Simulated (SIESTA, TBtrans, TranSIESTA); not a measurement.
# Transport through 5 layers of W in Cu(111), on the host's in-plane sites (relaxed at zero bias, lead layers held), part 3 of 3

A study of how the conductance of 5 layers of W in Cu(111), on the host's in-plane sites (relaxed at zero bias, lead layers held) changes with the level of theory. The current runs along the third cell vector; the first and last atoms are layers of the leads.

SIESTA 5.4.2, TranSIESTA 5.4.2 and TBtrans 5.4.2; PBE, numerical atomic orbitals (DZP), PseudoDojo norm-conserving files converted to PSML; other levels are named step by step (the session's first sound run).

So far, conductance (G₀): step 6 (transmission at zero bias) 0.390. Also open channels of the lead: step 6 0.802.

In doubt: a PseudoDojo file used here is known to give poor structures and forces (steps 8, 11, 12), which bears on pressures, cells, forces and phonons.

## (8) T(E) at 0 V

This step: PBE, numerical atomic orbitals (SZP), PseudoDojo norm-conserving files converted to PSML; Hamiltonian of the periodic cell between leads' self-energies (TBtrans 5.4.2).

File TBT.fdf:

```
TS.Voltage 0 eV
TBT.HS DEV.TSHS
%block TBT.k
  20 0 0 0.0
  0 20 0 0.0
  0 0 1 0.0
%endblock TBT.k
%block TBT.Contour.line
  from -0.62 eV to 0.62 eV
  delta 0.04 eV
  method mid-rule
%endblock TBT.Contour.line
TBT.T.Bulk true
TBT.DOS.Gf true
TBT.T.Eig 0
TBT.Elecs.Eta 0.0001 eV
%include DEV.fdf
```

Started as:

```sh
$ OMP_NUM_THREADS=1 mpirun -n 4 tbtrans TBT.fdf > szp.tbt0.out
```

The log of the run:

```text
[set-up: chosen lines alone; mixer, timer, moment and ruler lines and repeats of a warning are left out throughout]
                           *  WELCOME TO TBtrans  *
reinit: Reading from file TBT.fdf
reinit: System Label: DEV
tbt: Number of transport k-points = 202
tbt: Electronic temperature (reference)             =  300.0000 K
tbt: No applied bias
tbt:           >> Electrodes <<
tbt: >> Left
tbt:   Chemical shift                               =    0.000000 eV
tbt:   Electronic temperature                       =  300.000000 K
[...]
tbt:   Electronic temperature                       =  300.000000 K
tbt:   Electrode self-energy imaginary Eta          =  0.1000E-03 eV
ts:              >> TBtrans contour <<
 Left principal cell is perfect!
 Right principal cell is perfect!
Region (12): [A]-device
  [ 4 -- 15 ]
  [ 1 -- 3 ]
  [ 4 -- 5 ]
  [ 16 -- 18 ]
  [ 13 -- 15 ]
Region (6): [TRI] device region
tbt: [memory] sum of electrode and sparse: 4.006 MB
tbt: Estimated file size of DEV.TBT.nc: 5.673 MB
[...]
Currents (ensure entire Fermi function window):
Left -> Right, V [V] / I [A]:  0.00000     V /  0.00000     A
Left -> Right, V [V] / P [W]:  0.00000     V /  0.00000     W
```

Run time: 17 s. Hardware: 4 MPI ranks of Arm Neoverse V1, shared host; peak memory 0.19 GiB.

One spin. Transmission against energy, zero at the Fermi level:

| energy (eV) | transmission |
| --- | --- |
| -0.600 | 0.172 |
| -0.560 | 0.152 |
| -0.480 | 0.140 |
| -0.440 | 0.141 |
| -0.360 | 0.141 |
| -0.320 | 0.147 |
| -0.240 | 0.150 |
| -0.200 | 0.167 |
| -0.160 | 0.164 |
| -0.080 | 0.215 |
| -0.040 | 0.222 |
| 0.000 | 0.251 |
| 0.040 | 0.266 |
| 0.080 | 0.240 |
| 0.160 | 0.217 |
| 0.200 | 0.233 |
| 0.240 | 0.231 |
| 0.320 | 0.256 |
| 0.360 | 0.267 |
| 0.440 | 0.266 |
| 0.480 | 0.269 |
| 0.520 | 0.281 |
| 0.560 | 0.272 |
| 0.600 | 0.249 |

The conductance is 0.242 G0, 0.62 times that of the case periodic cell. The layers next to the electrodes carry up to 3.1 times the density of states of their neighbours, as a mean over the energy window, which a clean join to the bulk electrodes would not give, so these densities of states aren't the junction's own. In two junctions of this kind that were run again with their own Hamiltonian in the electrode layers, the excess vanished and the conductance moved by 4 and 5 % (one of them with a smaller broadening too); single k-points can move more. Per area that is a resistance of 0.00306 Ω µm², or 2.13 fΩ m² once the contact resistance of the lead's 0.8022 channels (thermal mean) is taken off.

## (9) Self-consistent junction, 0 V, case functional LDA, periodic cell

This step: LDA, numerical atomic orbitals (DZP), PseudoDojo norm-conserving files converted to PSML; periodic run of the junction (SIESTA 5.4.2).

Changed here: functional LDA, periodic cell. The functional moves the levels of the channel against the Fermi level. The electrode was run again at this level first.

File DEV.fdf:

```
SystemLabel DEV
NumberOfAtoms 18
NumberOfSpecies 2
%block ChemicalSpeciesLabel
  1 29 Cu
  2 74 W
%endblock ChemicalSpeciesLabel
LatticeConstant 1.0 Ang
%block LatticeVectors
  2.573869 0.000000 0.000000
  1.286934 2.229036 0.000000
  0.000000 0.000000 41.332790
%endblock LatticeVectors
AtomicCoordinatesFormat Ang
%block AtomicCoordinatesAndAtomicSpecies
  0.000000 0.000000 1.050777 1
  1.286934 0.743012 3.152332 1
  2.573869 1.486024 5.253887 1
  -0.000004 -0.000003 7.548174 1
  1.286963 0.743029 9.811049 1
  2.573892 1.486038 12.060804 1
  -0.000011 -0.000005 14.453122 2
  1.286948 0.743021 17.025058 2
  2.573874 1.486027 19.613809 2
  0.000038 0.000023 22.203557 2
  1.287006 0.743054 24.780024 2
  2.573864 1.486021 27.169027 1
  0.000007 0.000005 29.425978 1
  1.286939 0.743015 31.668915 1
  2.573869 1.486024 33.892239 1
  0.000000 0.000000 36.078903 1
  1.286934 0.743012 38.180458 1
  2.573869 1.486024 40.282013 1
%endblock AtomicCoordinatesAndAtomicSpecies
XC.Functional LDA
XC.Authors PW92
PAO.BasisSize DZP
PAO.EnergyShift 0.01 Ry
PAO.SplitNorm 0.15
Mesh.Cutoff 300 Ry
ElectronicTemperature 300 K
Spin non-polarized
MaxSCFIterations 200
SCF.MustConverge true
SCF.DM.Tolerance 0.0001
SCF.H.Tolerance 0.001 eV
SCF.Mixer.Method Pulay
SCF.Mixer.Weight 0.05
SCF.Mixer.History 10
WriteMullikenPop 1
%block kgrid.MonkhorstPack
  10 0 0 0.0
  0 10 0 0.0
  0 0 2 0.0
%endblock kgrid.MonkhorstPack
%block TS.Elecs
  Left
  Right
%endblock TS.Elecs
%block TS.Elec.Left
  HS ELEC.TSHS
  DM-init bulk
  chemical-potential Left
  semi-inf-direction -A3
  electrode-position 1
  bulk true
  Eta 0.0001 eV
  Out-of-core true
  tbt.Out-of-core false
%endblock TS.Elec.Left
%block TS.Elec.Right
  HS ELEC.TSHS
  DM-init bulk
  chemical-potential Right
  semi-inf-direction +A3
  electrode-position end -1
  bulk true
  Eta 0.0001 eV
  Out-of-core true
  tbt.Out-of-core false
%endblock TS.Elec.Right
%block TS.ChemPots
  Left
  Right
%endblock TS.ChemPots
%block TS.ChemPot.Left
  mu V/2
  contour.eq
    begin
      C-Left
      T-Left
    end
%endblock TS.ChemPot.Left
%block TS.Contour.C-Left
  part circle
  from -130.0 eV + V/2 to -10 kT + V/2
  points 40
  method g-legendre
%endblock TS.Contour.C-Left
%block TS.Contour.T-Left
  part tail
  from prev to inf
  points 10
  method g-fermi
%endblock TS.Contour.T-Left
%block TS.ChemPot.Right
  mu -V/2
  contour.eq
    begin
      C-Right
      T-Right
    end
%endblock TS.ChemPot.Right
%block TS.Contour.C-Right
  part circle
  from -130.0 eV - V/2 to -10 kT - V/2
  points 40
  method g-legendre
%endblock TS.Contour.C-Right
%block TS.Contour.T-Right
  part tail
  from prev to inf
  points 10
  method g-fermi
%endblock TS.Contour.T-Right
TS.Elecs.Neglect.Principal true
TS.Contours.Eq.Pole 2.5 eV
%block TS.Contours.nEq
  neq
%endblock TS.Contours.nEq
%block TS.Contour.nEq.neq
  part line
  from -|V|/2 - 5 kT to |V|/2 + 5 kT
  delta 0.02 eV
  method mid-rule
%endblock TS.Contour.nEq.neq
Diag.ParallelOverK true
SaveElectrostaticPotential true
DM.UseSaveDM true
SolutionMethod diagon
TS.HS.Save true
```

Started as:

```sh
$ OMP_NUM_THREADS=1 mpirun -n 4 siesta DEV.fdf > lda.scf0.out
```

The log of the run:

```text
[...]
initatomlists: Number of atoms, orbitals, and projectors:     18   342   394
siesta: k-grid: Number of k-points = 116
Attempting to read DM from file... Failed...
InitMesh: MESH = 24 x 24 x 432 = 248832
[...]
iscf     Eharris(eV)        E_KS(eV)     FreeEng(eV)     dDmax    Ef(eV) dHmax(eV)
[...]
scf:   39   -77325.123843   -77325.123844   -77325.142793  0.000084 -2.125714  0.002678
   scf:   40   -77325.123835   -77325.123839   -77325.142793  0.000145 -2.125764  0.001978
   scf:   41   -77325.123840   -77325.123840   -77325.142793  0.000060 -2.125869  0.001895
   scf:   42   -77325.123835   -77325.123837   -77325.142794  0.000029 -2.125919  0.000989
[...]
SCF Convergence by DM+H criterion
max |DM_out - DM_in|         :     0.0000291604
max |H_out - H_in|      (eV) :     0.0009887958
SCF cycle converged after 42 iterations
siesta:         Total =  -77325.123837
siesta:         Fermi =      -2.125919
Job completed
```

The job ended after 3.9 min (4 MPI ranks; peak memory 0.96 GiB).

Counted from each run's Fermi level, the end layer's on-site energies lie 0.11 eV from those of the bulk electrode, a step that scatters a little.

## (10) T(E) at 0 V (run 2)

This step: LDA, numerical atomic orbitals (DZP), PseudoDojo norm-conserving files converted to PSML; Hamiltonian of the periodic cell between leads' self-energies (TBtrans 5.4.2).

TBT.fdf is that of step 8.

Started as:

```sh
$ OMP_NUM_THREADS=1 mpirun -n 4 tbtrans TBT.fdf > lda.tbt0.out
```

The log of the run:

```text
[set-up: chosen lines alone; mixer, timer, moment and ruler lines and repeats of a warning are left out throughout]
                           *  WELCOME TO TBtrans  *
reinit: Reading from file TBT.fdf
reinit: System Label: DEV
tbt: Number of transport k-points = 202
tbt: Electronic temperature (reference)             =  300.0000 K
tbt: No applied bias
tbt:           >> Electrodes <<
tbt: >> Left
tbt:   Chemical shift                               =    0.000000 eV
tbt:   Electronic temperature                       =  300.000000 K
[...]
tbt:   Electronic temperature                       =  300.000000 K
tbt:   Electrode self-energy imaginary Eta          =  0.1000E-03 eV
ts:              >> TBtrans contour <<
 Left principal cell is perfect!
 Right principal cell is perfect!
Region (12): [A]-device
  [ 4 -- 15 ]
  [ 1 -- 3 ]
  [ 4 -- 5 ]
  [ 16 -- 18 ]
  [ 14 -- 15 ]
Region (7): [TRI] device region
tbt: [memory] sum of electrode and sparse: 6.815 MB
tbt: Estimated file size of DEV.TBT.nc: 8.253 MB
[...]
Currents (ensure entire Fermi function window):
Left -> Right, V [V] / I [A]:  0.00000     V /  0.00000     A
Left -> Right, V [V] / P [W]:  0.00000     V /  0.00000     W
```

Wall time 40 s (4 MPI ranks); peak memory 0.22 GiB.

One spin. Transmission against energy, zero at the Fermi level:

| energy (eV) | transmission |
| --- | --- |
| -0.600 | 0.250 |
| -0.560 | 0.238 |
| -0.520 | 0.230 |
| -0.480 | 0.222 |
| -0.440 | 0.218 |
| -0.400 | 0.219 |
| -0.360 | 0.224 |
| -0.320 | 0.235 |
| -0.280 | 0.254 |
| -0.240 | 0.285 |
| -0.200 | 0.291 |
| -0.160 | 0.292 |
| -0.120 | 0.371 |
| -0.080 | 0.374 |
| -0.040 | 0.399 |
| 0.000 | 0.399 |
| 0.040 | 0.387 |
| 0.080 | 0.351 |
| 0.120 | 0.336 |
| 0.160 | 0.346 |
| 0.200 | 0.347 |
| 0.240 | 0.335 |
| 0.280 | 0.323 |
| 0.320 | 0.357 |
| 0.360 | 0.375 |
| 0.400 | 0.379 |
| 0.440 | 0.376 |
| 0.480 | 0.375 |
| 0.520 | 0.379 |
| 0.560 | 0.411 |
| 0.600 | 0.414 |

The conductance is 0.388 G0, within 0.5 % of that of the case periodic cell. Per area that is a resistance of 0.00191 Ω µm², or 0.979 fΩ m² once the contact resistance of the lead's 0.7988 channels (thermal mean) is taken off.

## (11) Self-consistent junction, 0 V

This step: PBE, numerical atomic orbitals (DZP), PseudoDojo norm-conserving files converted to PSML; periodic run of the junction (SIESTA 5.4.2).

 The transverse mesh named in this case acts in the transmission step alone.

DEV.fdf, as its differences from that of step 9:

```diff
@@ -34,4 +34,4 @@
 %endblock AtomicCoordinatesAndAtomicSpecies
-XC.Functional LDA
-XC.Authors PW92
+XC.Functional GGA
+XC.Authors PBE
 PAO.BasisSize DZP
```

Started as:

```sh
$ OMP_NUM_THREADS=1 mpirun -n 4 siesta DEV.fdf > dense.scf0.out
```

The log of the run:

```text
[...]
initatomlists: Number of atoms, orbitals, and projectors:     18   342   394
siesta: k-grid: Number of k-points = 116
Attempting to read DM from file... Failed...
InitMesh: MESH = 24 x 24 x 432 = 248832
[...]
iscf     Eharris(eV)        E_KS(eV)     FreeEng(eV)     dDmax    Ef(eV) dHmax(eV)
[...]
scf:   50   -77368.671878   -77368.671885   -77368.690015  0.000087 -1.758520  0.002548
   scf:   51   -77368.671878   -77368.671881   -77368.690015  0.000085 -1.758545  0.001556
   scf:   52   -77368.671880   -77368.671880   -77368.690016  0.000047 -1.758580  0.001882
   scf:   53   -77368.671876   -77368.671878   -77368.690016  0.000053 -1.758553  0.000580
[...]
SCF Convergence by DM+H criterion
max |DM_out - DM_in|         :     0.0000531308
max |H_out - H_in|      (eV) :     0.0005804595
SCF cycle converged after 53 iterations
siesta:         Total =  -77368.671878
siesta:         Fermi =      -1.758553
Job completed
```

Wall time 4.8 min (4 MPI ranks); peak memory 0.97 GiB.

Counted from each run's Fermi level, the end layer's on-site energies lie 0.10 eV from those of the bulk electrode, a step that scatters a little.

## (12) Transmission at zero bias

This step: PBE, numerical atomic orbitals (DZP), PseudoDojo norm-conserving files converted to PSML; Hamiltonian of the periodic cell between leads' self-energies (TBtrans 5.4.2).

TBT.fdf, as its differences from that of step 10:

```diff
@@ -3,4 +3,4 @@
 %block TBT.k
-  20 0 0 0.0
-  0 20 0 0.0
+  40 0 0 0.0
+  0 40 0 0.0
   0 0 1 0.0
```

Started as:

```sh
$ OMP_NUM_THREADS=1 mpirun -n 4 tbtrans TBT.fdf > dense.tbt0.out
```

The log of the run:

```text
[set-up: chosen lines alone; mixer, timer, moment and ruler lines and repeats of a warning are left out throughout]
                           *  WELCOME TO TBtrans  *
reinit: Reading from file TBT.fdf
reinit: System Label: DEV
tbt: Number of transport k-points = 802
tbt: Electronic temperature (reference)             =  300.0000 K
tbt: No applied bias
tbt:           >> Electrodes <<
tbt: >> Left
tbt:   Chemical shift                               =    0.000000 eV
tbt:   Electronic temperature                       =  300.000000 K
[...]
tbt:   Electronic temperature                       =  300.000000 K
tbt:   Electrode self-energy imaginary Eta          =  0.1000E-03 eV
ts:              >> TBtrans contour <<
 Left principal cell is perfect!
 Right principal cell is perfect!
Region (12): [A]-device
  [ 4 -- 15 ]
  [ 1 -- 3 ]
  [ 4 -- 5 ]
  [ 16 -- 18 ]
  [ 13 -- 15 ]
Region (6): [TRI] device region
tbt: [memory] sum of electrode and sparse: 6.768 MB
tbt: Estimated file size of DEV.TBT.nc: 32.751 MB
[...]
Currents (ensure entire Fermi function window):
Left -> Right, V [V] / I [A]:  0.00000     V /  0.00000     A
Left -> Right, V [V] / P [W]:  0.00000     V /  0.00000     W
```

The job ended after 2.6 min (4 MPI ranks; peak memory 0.28 GiB).

One spin. Transmission against energy, zero at the Fermi level:

energy (eV), transmission and a bar from the least value:
```
   -0.600      0.237 
   -0.560      0.239 
   -0.520      0.247 ##
   -0.480      0.254 ###
   -0.440      0.270 ######
   -0.400      0.274 ######
   -0.360      0.266 #####
   -0.320      0.276 #######
   -0.280      0.287 #########
   -0.240      0.299 ##########
   -0.200      0.296 ##########
   -0.160      0.303 ###########
   -0.120      0.314 #############
   -0.080      0.324 ###############
   -0.040      0.338 #################
    0.000      0.361 #####################
    0.040      0.366 ######################
    0.080      0.355 ####################
    0.120      0.341 ##################
    0.160      0.325 ###############
    0.200      0.338 #################
    0.240      0.338 #################
    0.280      0.367 ######################
    0.320      0.380 ########################
    0.360      0.379 ########################
    0.400      0.390 ##########################
    0.440      0.397 ###########################
    0.480      0.404 ############################
    0.520      0.409 #############################
    0.560      0.413 ##############################
    0.600      0.414 ##############################
```

The conductance is 0.352 G0, 9.6 % under that of the case periodic cell. The layers next to the electrodes carry up to 2.6 times the density of states of their neighbours, as a mean over the energy window, which a clean join to the bulk electrodes would not give, so these densities of states aren't the junction's own. In two junctions of this kind that were run again with their own Hamiltonian in the electrode layers, the excess vanished and the conductance moved by 4 and 5 % (one of them with a smaller broadening too); single k-points can move more. Per area that is a resistance of 0.00210 Ω µm², or 1.16 fΩ m² once the contact resistance of the lead's 0.7864 channels (thermal mean) is taken off.

## (13) Levels compared

This step: transmission of one junction over levels of basis, functional and code, with cost (SIESTA post-processed).

The levels are set side by side. They share one geometry, unless a row names other leads, so they differ by the settings that each row names.

Times from shared hosts. Ladder, by row:

| level | program | T at E_F, sum over listed spins | conductance (G0) | r.m.s. of T(E) from the first row | core-minutes, all zero-bias steps |
| --- | --- | --- | --- | --- | --- |
| periodic cell | TBtrans | 0.411 | 0.3898 | 0 | 23.9 |
| basis SZP, periodic cell | TBtrans | 0.251 | 0.2422 | 0.1154 | 10.19 |
| functional LDA, periodic cell | TBtrans | 0.3989 | 0.3884 | 0.0122 | 18.92 |
| periodic cell, transverse k mesh 40×40 | TBtrans | 0.3614 | 0.3522 | 0.02818 | 30.72 |

1e-10 stands for smaller values and for energies where a level's lead has no channel. The transmission by energy, zero at the Fermi level:

| energy (eV) | periodic cell | basis SZP, periodic cell | functional LDA, periodic cell | periodic cell, transverse k mesh … |
| --- | --- | --- | --- | --- |
| -0.600 | 0.256 | 0.172 | 0.250 | 0.237 |
| -0.560 | 0.238 | 0.152 | 0.238 | 0.239 |
| -0.520 | 0.229 | 0.142 | 0.230 | 0.247 |
| -0.440 | 0.217 | 0.141 | 0.218 | 0.270 |
| -0.400 | 0.219 | 0.141 | 0.219 | 0.274 |
| -0.360 | 0.226 | 0.141 | 0.224 | 0.266 |
| -0.320 | 0.238 | 0.147 | 0.235 | 0.276 |
| -0.280 | 0.258 | 0.150 | 0.254 | 0.287 |
| -0.200 | 0.289 | 0.167 | 0.291 | 0.296 |
| -0.160 | 0.294 | 0.164 | 0.292 | 0.303 |
| -0.120 | 0.342 | 0.207 | 0.371 | 0.314 |
| -0.080 | 0.369 | 0.215 | 0.374 | 0.324 |
| -0.040 | 0.376 | 0.222 | 0.399 | 0.338 |
| 0.000 | 0.411 | 0.251 | 0.399 | 0.361 |
| 0.040 | 0.398 | 0.266 | 0.387 | 0.366 |
| 0.080 | 0.360 | 0.240 | 0.351 | 0.355 |
| 0.120 | 0.340 | 0.211 | 0.336 | 0.341 |
| 0.160 | 0.319 | 0.217 | 0.346 | 0.325 |
| 0.200 | 0.324 | 0.233 | 0.347 | 0.338 |
| 0.280 | 0.343 | 0.237 | 0.323 | 0.367 |
| 0.320 | 0.360 | 0.256 | 0.357 | 0.380 |
| 0.360 | 0.386 | 0.267 | 0.375 | 0.379 |
| 0.400 | 0.379 | 0.269 | 0.379 | 0.390 |
| 0.440 | 0.377 | 0.266 | 0.376 | 0.397 |
| 0.520 | 0.375 | 0.281 | 0.379 | 0.409 |
| 0.560 | 0.388 | 0.272 | 0.411 | 0.413 |
| 0.600 | 0.433 | 0.249 | 0.414 | 0.414 |

## (14) What came out

```
conductance, periodic cell                                                           : 0.390 G₀
conductance, basis SZP, periodic cell                                                : 0.242 G₀
conductance, functional LDA, periodic cell                                           : 0.388 G₀
conductance, periodic cell, transverse k mesh 40×40                                  : 0.352 G₀
largest force component left on a free atom in the relaxation shown, at its settings : 0.0596 eV/Å
```

**Reading.** The conductance is 0.390 G0 by periodic cell and spans 0.242 (basis SZP, periodic cell) to 0.390 G0 (periodic cell) over the 4 levels of the ladder counted here; side tests aren't counted. So the choice matters moderately. In the case periodic cell the junction passes 49 % of what the lead's channels allow. Among rungs that give a conductance the cost spans 10 to 31 core-minutes on shared hosts, where costs within about 30 % count as alike and the number of cycles enters too; among the ladder's rungs the cheapest within 10 % of the conductance by periodic cell is functional LDA, periodic cell or periodic cell, a match at the Fermi level that need not hold over the whole curve. In the case basis SZP, periodic cell T(E) doesn't run one way near the Fermi level; it lies from 0.21 to 0.27 within 0.08 eV. T(E) is not on one transverse mesh throughout (20×20 and 40×40), so differences between cases hold the meshes' errors too. The join to the bulk electrodes is poor in 2 of the transmission runs shown, as the density of states beside them shows, so differences of a few per cent between cases aren't significant. The film keeps the host's in-plane lattice and layer stacking, a strained phase that need not be stable. fcc stacking is not the stable structure of W, so the film is a hypothetical or metastable phase. Spin-orbit coupling is left out. Of the session's 16 records, 4 are not shown: repeated electrode runs and relaxations, cycles of the same form as earlier ones, some side tests of settings, or summaries that rest on unsound runs.

[Logs are printed without paths, hosts, clocks, repeated set-up lines and the standing remarks that a program may print on its own settings, such as how far it seeks lower states.]

[Hosts, paths, dates, database ids (printed as entryN), source tags and the programs' standing remarks are cut or masked in the printed files.]

[The hand estimate by Mott's formula is printed only where it lies within 25 % of the full integral.]
